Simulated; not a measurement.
# Angle-resolved view of ZrS2 on MoTe2, part 2 of 4

Wanted: the spectral function of ZrS2 on MoTe2 in each sheet's zone.

DFT, PBE, plane-wave PAW, default files, scalar-relativistic (the session's first sound run).

So far, work function, upper face (eV): step 2 (relaxation) 5.43.

## (3) Bands by sheet

The two sheets share one cell, so nothing needs unfolding; each state is weighed by the sheet it lies on.

Input file input.yaml:

```yaml
crystal:
  lattice:
    - [3.5951159275, 0.0, 0.0]
    - [-1.7975579638, 3.1134617228, 0.0]
    - [0.0, 0.0, 23.6456139903]
  atoms:
    - { symbol: S, position: [0.3333333333, 0.6666666667, 0.7014913692] }
    - { symbol: Zr, position: [0.0, 0.0, 0.6388302742] }
    - { symbol: S, position: [0.6666666667, 0.3333333333, 0.5758799083] }
    - { symbol: Te, position: [0.3333333333, 0.6666666667, 0.4506433527] }
    - { symbol: Mo, position: [0.0, 0.0, 0.3754098647] }
    - { symbol: Te, position: [0.3333333333, 0.6666666667, 0.299888396] }
kpoints:
  mp_grid: { grid: [12, 12, 1] }
scf:
  occupations: { method: fermi_dirac, width: 0.02 }
  n_extra_bands: 9
hamiltonian:
  xc: pbe
  pseudopotentials: { kind: paw }
output:
  forces: true
  write_potential: true
  volumetric_format: []
  efg: { contact_densities: true }
  dos:
    projected: true
    de: 0.05
    e_range: [-30, 12]
    method: { smearing: { sigma: 0.12, scheme: gaussian } }
  eigenstates:
    kpoints:
      - [0.33333333, 0.33333333, 0.0]
      - [0.31666667, 0.31666667, 0.0]
      - [0.3, 0.3, 0.0]
      - [0.28333333, 0.28333333, 0.0]
      - [0.26666667, 0.26666667, 0.0]
      - [0.25, 0.25, 0.0]
      # [... 40 more points ...]
      - [0.36666667, 0.26666667, 0.0]
      - [0.35, 0.3, 0.0]
    e_range: [-6.0, 4.0]
    unfold:
      supercell_matrix: [[1, 0, 0], [0, 1, 0], [0, 0, 1]]
      layers: { axis: 3, edges: [0.01385, 0.513264, 0.987529] }
efield:
  axis: 3
  dipole_correction: true
```

Started as:

```bash
dft run input.yaml --threads 4 --pin off --max-ram 12288MiB --backend cpu --events-out ev --progress --plain --runs-dir out
```

Numbers of over 12 decimals in the logs are rounded to 6 here.

What it wrote:

```text
[...]
Zr, Mo, Te: output.efg is read without spin–orbit coupling, which moves field gradients at and beside such atoms by some per cent and up to a factor of two; PAW files take it under magnetization.noncollinear and magnetization.spin_orbit
[...]
Crystal: 6 atoms, lattice volume = 264.671 Å³
Basis set: ecut = 420 eV, 5095 PW (Γ), exchange–correlation on 50×50×320 points (8 copies of the dense FFT grid, shifted against one another)
Bands: 44, of which v1, the nominal top of the filled ones, is band 35 counted from 1 (34 counted from 0)
Symmetry: 6 space group operations
[...]
k-points: 19 of 144 (time reversal used)
[...]
SCF iter   1: F=—  HF=-24909.333478 eV  |F-HF|=—  |Δ(HF+E_count)|=         —  Δρ=3.23e-3  dr2=3.46e-1  ethr=1.77e-3  p=-0.088 e·Å  D=-6.04e-2 V/Å  ΔV_dip=1.43 eV  dr2_dipole=1.90e-1  V_vac-E_F(+/−)=5.75/4.33 eV  ⟨swp⟩=10.7  Hψ=3997  notcnv=0  defer=1
[...]
SCF iter  12: F=-24909.282037 eV  HF=-24909.282037 eV  |F-HF|=9.27e-8  |Δ(HF+E_count)|=   1.98e-7  Δρ=1.78e-6  dr2=7.70e-8  ethr=1.43e-10  p=-0.031 e·Å  D=-2.12e-2 V/Å  ΔV_dip=0.50 eV  dr2_dipole=3.58e-8  V_vac-E_F(+/−)=5.43/4.93 eV  ⟨swp⟩=17.9  Hψ=6842  notcnv=0
SCF 1 converged in 12 iterations: F = -24909.282037 eV  dr2 = 7.70e-8
[...]
NSCF: frozen V_eff on 48 k-points
efield: sawtooth ramp at fractional position 0.9507 (kept from the solve that this one continues, or follows in the run), width 0.1000; the density the first Hamiltonian is built on has a dipole p = -0.031 e·Å; the dipole correction subtracts the counter field D = -2.12e-2 V/Å, which shifts the + side's vacuum level by +0.50 eV against the − side's; the planar-averaged density in the ramp window peaks in size at 5.7e-6 e/Å³
SCF converged after 12 iterations
Free energy (F): -24909.282037 eV
[...]
Internal energy: -24909.280940 eV  (E = F + TS)
E sigma→0 (E₀):  -24909.281489 eV
Entropy (-TS):   -0.001097 eV (-0.183 meV/atom)
Fermi energy:    3.142628 eV
Dipole field:    D = -0.021450 V/Å  (p = -0.031374 e·Å, saw-weighted, corrected)
Work function:   Φ+ = 5.4315 eV   Φ− = 4.9242 eV
[...]
--- Forces (eV/Å), atoms counted from 1 ---
  atom   1  S     -0.00000000    -0.00000000     0.10103444
  atom   2  Zr     0.00000000     0.00000000     0.11177578
  atom   3  S      0.00000000     0.00000000    -0.00212203
  atom   4  Te    -0.00000000    -0.00000000    -0.01971212
  atom   5  Mo    -0.00000000     0.00000000    -0.06113659
  atom   6  Te    -0.00000000    -0.00000000    -0.12983844
  max |Σ_I F_I| component: 1.03e-6 eV/Å
--- PAW observables at the nuclei: V_zz in 10²¹ V/m², potentials from the cell's mean, atoms counted from 1 ---
  atom   1  S  V_zz =    +0.028057   η = 0.0000   by run symmetry: allowed
            electrostatic potential = -1629.319660 V   contact ρ = 19768.290637 e/Å³
  atom   2  Zr V_zz =    -2.026192   η = 0.0000   by run symmetry: allowed
            electrostatic potential = -5915.570668 V   contact ρ = 490522.290680 e/Å³
  atom   3  S  V_zz =    +0.795342   η = 0.0000   by run symmetry: allowed
            electrostatic potential = -1629.166573 V   contact ρ = 19768.355211 e/Å³
  atom   4  Te V_zz =   -18.551501   η = 0.0000   by run symmetry: allowed
            electrostatic potential = -8641.322848 V   contact ρ = 1468741.975793 e/Å³
  atom   5  Mo V_zz =    -7.879637   η = 0.0000   by run symmetry: allowed
            electrostatic potential = -6343.630736 V   contact ρ = 595242.483894 e/Å³
  atom   6  Te V_zz =   -20.987368   η = 0.0000   by run symmetry: allowed
            electrostatic potential = -8641.324514 V   contact ρ = 1468737.638538 e/Å³
--- Band table (eV; the first three rows and the last of 19) ---
  k-point 0: bands = [... 31 lower, 2.1634, 2.2009, 2.2009, 3.0555, 3.9048, 3.9048, 4.7584, 6.0627, ... 5 higher]
  k-point 1: bands = [... 31 lower, 1.9607, 2.0721, 2.4617, 3.0214, 3.9591, 4.1596, 4.8571, 5.7232, ... 5 higher]
  k-point 2: bands = [... 31 lower, 1.6936, 1.7729, 2.5002, 2.8335, 3.8509, 4.6528, 4.9622, 5.1889, ... 5 higher]
  k-point 18: bands = [... 31 lower, 0.3150, 0.6000, 1.5168, 3.1365, 4.1008, 4.7747, 5.0050, 5.2884, ... 5 higher]
```

The job ended after 23 s (4 threads of Arm Neoverse V2, shared host; peak memory 0.91 GiB; 90 s of CPU time).

In the SCF lines HF is the Harris–Foulkes energy and dr2 the Hartree energy of the density residual, in eV; the loop may stop once dr2 is under the threshold and the program's other checks hold. Hψ counts applications of the Hamiltonian.

This step gave:

```yaml
free_energy: -24909.2820 eV
energy_at_zero_smearing: -24909.2815 eV
smearing_term_ts: 0.001097 eV
zero_of_energy: Fermi level
share_of_occupied_states_in_no_projected_shell: 0.008 of the occupied states in the window
dos_at_the_fermi_level: 1.065 states/eV/cell
```

A(k,E), total over k along the path and E. Zero: Fermi level.

Ten even steps from '0' (0.22 eV⁻¹) to '9' (6.24 eV⁻¹), each cell a mean:
```
001222212356665321122344442100
333222223453234433334332345433
554322335420002445542111113565
444444454322112355432222222234
234555543211112222223332222232
222223333443333210000011112322
000000000112322122110000011000
110000000111111101122222210111
112111112322222221111123222111
000123443334443333333333210000
000122222358996433554322210000
122112346875457775322222232211
111133335554445545654333222111
223333455533233542234444554422
766645554111111143211222245667
677776542111111125544443456766
344454432233433223565555544443
543344443321112233443333322245
876554332221112223333322234468
444432222111111112233211122444
001000001111111110002332333210
000000000001110000000022210000
```
Columns: k along the path (Å⁻¹) from 0 to 2.76; rows upwards: E (eV) from -5.7 to 3.18.

A(k,E), top over k along the path and E. Zero: Fermi level.

Ten even steps from '_' (0.09 eV⁻¹) to '@' (3.10 eV⁻¹), each cell a mean:
```
__..::------::....__________________....::--++++++==::..____
--====--::::----::..__________....::--==++**++==++**##**==--
**==--::......::::::..______....::--++++--::........::==****
**++==----::::::::--==------====++++--..______________..--++
--====++++++++++==------------++--....________________::----
____..::--====++**##%%**++**##==::..________________::--..__
____________........::++**++----------....________::::______
____________________..........__....::------------::________
__________________..............________....::::..__________
____________________..::--::........________________________
______________......==%%%%%%++::..........__________________
__________..::--==**##--::--******==::..............________
____..::--------++++==......--++==++##**++======--......____
::--==----::--++====----------==--..::--========++**==----::
##**++====++++++==..............--::....::::::::--==++==**##
######%%%%**++--::::..::::::..::--++====++++======**%%@@####
::--****++====++++++**##%%##**++==++******##%%%%%%******==::
++++==----++**++======--::--========++++----==++++==----++++
@@##++++****++++==--::::....::--========----::..::::==++**@@
==++++++++------::..............::----==--..........::==++==
__........______..::::::..::::::........--==::::::--==--..__
______________________......______________..------::..______
```
Columns: k along the path (Å⁻¹) from 0 to 2.76; rows upwards: E (eV) from -5.7 to 3.18.

A(k,E), bottom over k along the path and E. Zero: Fermi level.

Ten even steps from '_' (0.08 eV⁻¹) to '@' (4.21 eV⁻¹), each cell a mean:
```
__________......::==##@@@@@@##++::......::::::::::--..______
::::............::++##==--==****==::::::::..______..::::::::
--====--------==++++::..__..::==++++==::..________..::====--
::::--======++**==::__________..--======--------------::::::
....--======--::..______________....::--==========----::....
----::........____________________________............::----
....____________________________________________________....
::....____________..............__________________......::::
::::--::::....::--------::--------..........::--------::::::
____....::==++++==================++====++++++++--....______
____..::----::::::--++##%%##++==--==****++--::::--::..______
::::--::..::----++##**++==++++**##++--::::::::::--==--::::::
::......::--::--====++**++**++==::------::........::--....::
......::--::--======--::::::--====::..::----------------....
====++++==--------..__________..----::..........::::--++++==
====++========--..______________..--==--::::::::::::--======
::--::::--==--..__________________..--==--::::::::::::::--::
==::::----::::::..______________..::::::::::............::==
++++==--::::..__......................::::::::::::::::--==++
::::::::..........____......____........::::......::::----::
__________________..............__________::::::::--::..____
____________________________________________......__________
```
Columns: k along the path (Å⁻¹) from 0 to 2.76; rows upwards: E (eV) from -5.7 to 3.18.

Peaks of A(k,E) at the labelled points: for each region the eleven nearest the zero at most, each over 6 % of that point's highest, and the highest may be left out; weight and spread sum the levels within three half widths or 0.3 eV, so near peaks share levels. Peaks of the spectral function, the first 40 of 72 rows:

```csv
point,weight on,E (eV),A (1/eV),weight near the peak,rms spread of levels (eV)
K,total,-4.38,6.205,6,0.235
K,total,-2.92,6.675,5,0.154
K,total,-1.64,1.928,1,0
K,total,0,1.823,1,0
K,total,0.96,2.017,1,0
K,total,1.86,3.301,4,0.284
K,total,2.4,3.989,4,0.237
K,top,-4.32,3.504,3.135,0.179
K,top,-2.92,3.628,2.833,0.16
K,top,1.66,2.157,2.173,0.231
K,top,2.16,2.186,3.022,0.316
K,bottom,-4.4,2.767,2.865,0.269
K,bottom,-3.84,2.06,1.91,0.236
K,bottom,-2.92,3.047,2.167,0.145
K,bottom,-1.62,1.677,0.951,0
K,bottom,0,1.719,0.989,0
K,bottom,0.96,1.774,0.999,0
K,bottom,1.88,1.409,1.978,0.264
K,bottom,2.44,2.049,1.975,0.264
Γ,total,-5.32,1.771,1,0
Γ,total,-4.54,1.876,1,0
Γ,total,-3.54,3.408,2,0
Γ,total,-2.34,2.227,3,0.283
Γ,total,-1.74,3.957,2,0
Γ,total,-0.98,8.194,5,0.029
Γ,total,-0.1,2.268,1,0
Γ,total,0.76,3.54,2,0
Γ,total,1.62,1.97,1,0
Γ,total,2.96,4.408,4,0.145
Γ,total,3.16,4.39,4,0.145
Γ,top,-5.32,1.009,0.572,0
Γ,top,-4.54,0.896,0.436,0
Γ,top,-3.54,3.274,1.999,0
Γ,top,-2.34,1.302,0.702,0.038
Γ,top,-0.98,3.594,2.223,0.023
Γ,top,-0.08,0.628,0.154,0
Γ,top,0.76,3.334,1.999,0
Γ,top,1.62,1.713,0.952,0
Γ,bottom,-5.32,0.762,0.428,0
Γ,bottom,-4.54,0.979,0.564,0
```

The DOS has structure finer than the step of the table below, so its rows give means over 1 eV, whole bins alone (the curve runs from -29.8 to 3.62 eV). Peaks (eV: height): total -27.8: 18.7, -4.3: 7.51, -3.4: 10.3, -2.3: 7.45; S 3p -4.3: 3.39, -3.4: 4.77, -2.2: 3.74; Te 5p -4.4: 2.24, -3.3: 2.36, -1.3: 3.34, 3.4: 2.42; Mo 4d -1.4: 2.44, -0.6: 2.29, 1.6: 3.45, 3.4: 1.96; Zr 4d -4.3: 1.09, -3.4: 2.18, 0.8: 2.04, 2.8: 3.02.

* holds the states left over by the projection beside any projected weight of its own, shared among the starred shells. Table of DOS by E, zero at the Fermi level; means over each step; 7 of 13 lines; values in states/eV/cell:

```csv
E (eV),total,S 3p,Te 5p,Mo 4d,Zr 4d,Te 5s,S 3s
-29,0,0,0,0,0,0,0
-28,5.85,0.0836,1.1e-4,0,0.00881,3.5e-6,0.0297
-27,0.151,0.00156,0,0,1.2e-4,0,1.7e-4
-26,0,0,0,0,0,0,0
-25,0,0,0,0,0,0,0
-24,0,0,0,0,0,0,0
-23,0,0,0,0,0,0,0
-22,0,0,0,0,0,0,0
-21,0,0,0,0,0,0,0
-20,0,0,0,0,0,0,0
-19,0,0,0,0,0,0,0
-18,0,0,0,0,0,0,0
-17,0,0,0,0,0,0,0
-16,0,0,0,0,0,0,0
-15,0,0,0,0,0,0,0
-14,0.0672,5.9e-4,2.6e-4,1.0e-5,8.5e-5,7.8e-4,0.0407
-13,2.02,0.0173,0.00809,7.1e-4,0.197,0.0318,1.50
-12,2.52,0.0147,0.0280,0.00659,0.170,0.384,1.69
-11,2.27,0.00703,0.0966,0.133,0.00170,1.88,0.0146
-10,1.13,0.00225,0.0174,0.146,3.2e-4,0.953,0.00136
-9,0,0,0,0,0,0,0
-8,0,0,0,0,0,0,0
-7,0,0,0,0,0,0,0
-6,0.0191,0.0107,0.00136,2.9e-4,0.00436,4.4e-5,1.4e-4
-5,3.11,1.18,0.963,0.244,0.415,0.0296,0.0315
-4,5.16,2.19,1.36,0.518,0.734,0.0617,0.0678
-3,6.70,2.64,1.84,0.848,0.896,0.148,0.0894
-2,5.43,2.46,1.31,1.22,0.238,0.0387,0.0304
-1,4.24,0.441,1.98,1.56,0.0687,0.0715,0.00703
0,1.95,0.164,0.436,0.834,0.422,0.0156,0.0128
1,3.12,0.351,0.296,0.981,1.34,0.0101,0.0118
2,5.37,0.399,1.23,1.96,1.44,0.0793,0.0150
3,4.30,0.243,1.31,0.937,1.50,0.0687,0.0112
```

Sums over each group's atoms; a table of it gives point samples, which can step over narrow peaks. The DOS of the group by E, zero at the Fermi level; 7 of 10 lines; values in states/eV:

```csv
E (eV),upper: S 3p,lower: Te 5p,lower: Mo 4d,upper: Zr 4d,lower: Te 5s,upper: S 3s,lower: Mo 5s
-28,0.0874,1.4e-4,0,0.0100,2.8e-6,0.0452,2.3e-6
-26,0,0,0,0,0,0,0
-24,0,0,0,0,0,0,0
-22,0,0,0,0,0,0,0
-20,0,0,0,0,0,0,0
-18,0,0,0,0,0,0,0
-16,0,0,0,0,0,0,0
-14,0,0,0,0,0,7.7e-5,6.5e-7
-12,0.00978,0.0277,0.00583,0.0626,0.406,1.04,0.186
-10,9.9e-4,0.00358,0.0872,1.3e-4,0.498,3.4e-4,3.6e-5
-8,0,0,0,0,0,0,0
-6,0,0,0,0,0,0,0
-4,2.07,1.27,0.521,0.640,0.0608,0.0692,0.0453
-2,2.61,1.23,1.04,0.284,0.0280,0.0316,0.0202
0,0.111,0.198,0.574,0.309,0.0101,0.0121,0.00752
2,0.385,1.21,1.62,1.35,0.0978,0.0109,0.0225
```

Simulated valence spectra by photon energy, shown to 13 eV, since a deeper line would dwarf them at some energies; the 100 % can be that line's tail at the edge; this run's widths, added to any smearing of the DOS itself: Gaussian 0.45 eV, Lorentzian 0.05 eV plus 0.03 an eV of depth. Table of intensity by binding energy, zero at the Fermi level; values in % of the maximum within 13 eV:

```csv
binding energy (eV),21.2 eV,40.8 eV,1486.7 eV,5414.7 eV,8047.8 eV
-1,0.610,0.739,0.835,0.688,0.530
0,14.9,19.8,18.7,11.7,8.34
1,38.8,38.0,53.7,48.5,37.1
2,64.5,54.9,62.1,41.4,30.3
3,81.4,77.5,77.5,60.3,46.5
4,64.9,61.9,57.8,42.8,32.5
5,38.0,35.6,36.2,30.2,23.4
6,2.39,2.57,2.70,2.40,1.94
7,0.739,1.08,1.44,1.60,1.38
8,0.428,0.919,1.61,2.13,1.94
9,0.378,1.17,2.94,4.62,4.40
10,2.04,4.95,23.1,43.6,43.5
11,2.36,8.04,44.3,84.5,84.0
12,-,36.2,63.2,70.5,59.7
```

Maxima picked by a test of local sharpness, so broad peaks and shoulders can be missing; peaks within 0.45 eV of a curve's cut are left out. Valence peaks, by row:

```csv
photon energy (eV),binding energy (eV),height (% of the maximum within 13 eV),main shell,its share (%)
21.2,4.25,67.88,S 3p,38.18
21.2,3.3,100,Zr 4d,38.47
21.2,2.25,72.04,S 3p,44.9
21.2,1.45,57.06,Mo 4d,37.91
21.2,0.55,40.44,Mo 4d,59.94
40.8,27.75,310.4,Zr 4p,99.71
40.8,12.45,64.89,S 3s,73.24
40.8,10.55,9.066,Mo 4d,51.39
40.8,4.2,63.87,Zr 4d,55.9
40.8,3.3,100,Zr 4d,62.19
40.8,2.25,61.3,Mo 4d,44.8
40.8,1.4,53.74,Mo 4d,66.99
40.8,0.5,47.68,Mo 4d,84.05
1487,27.75,273.5,Zr 4p,99.57
1487,12.45,100,S 3s,87.51
1487,10.6,51.56,Te 5s,84.43
1487,4.3,62.81,Te 5p,37.22
1487,3.25,87.06,Te 5p,30.97
1487,2.3,70.71,Te 5p,34.24
1487,1.35,71.01,Te 5p,44.99
1487,0.55,56.42,Mo 4d,52.76
5415,27.75,228.1,Zr 4p,99.63
5415,12.4,97.8,S 3s,82.63
5415,10.6,100,Te 5s,93.98
5415,4.35,49.37,Te 5p,68.46
5415,3.2,64.28,Te 5p,60.33
5415,1.3,60.48,Te 5p,76.45
5415,0.65,45.04,Te 5p,76.03
8048,27.75,154.8,Zr 4p,99.58
8048,12.4,78.22,S 3s,79.14
8048,10.6,100,Te 5s,95.48
8048,4.4,37.75,Te 5p,71.63
8048,3.2,49.41,Te 5p,62.27
8048,1.3,46.15,Te 5p,79.51
```

The planar mean, electrostatic potential oscillates, so the rows of the table below give means over windows of 1 Å about each position, cut where the curve ends. Its maxima inside the range that stand out by 2 % of the span (Å: eV): 7.1: 0.554, 10.6: 0.533, 12.3: 3.86. Its minima: 6.5: -2.90, 8.9: -13.6, 11.2: -2.91, 15.1: -14.8.

From the Fermi level. Planar mean, electrostatic potential against z; means over each step:

```csv
z (Å),"planar mean, electrostatic potential (eV)"
0,5.13
1,4.98
2,4.93
3,4.93
4,4.91
5,4.66
6,1.17
7,-1.06
8,-5.60
9,-11.5
10,-3.89
11,-1.22
12,2.59
13,-0.729
14,-6.56
15,-12.7
16,-7.34
17,-2.34
18,4.72
19,5.40
20,5.43
21,5.43
22,5.43
23,5.32
```

[end of part 2 of 4]

[Logs are printed without paths, hosts, clocks, repeated set-up lines and the standing remarks that a program may print on its own settings, such as how far it seeks lower states.]

[Hosts, paths, dates, database ids (printed as entryN), source tags and the programs' standing remarks are cut or masked in the printed files.]

[Maps of the electrostatic potential energy from the program leave out the sawtooth potential of an applied field or a dipole correction, so their vacuum need not be flat; work functions include it.]
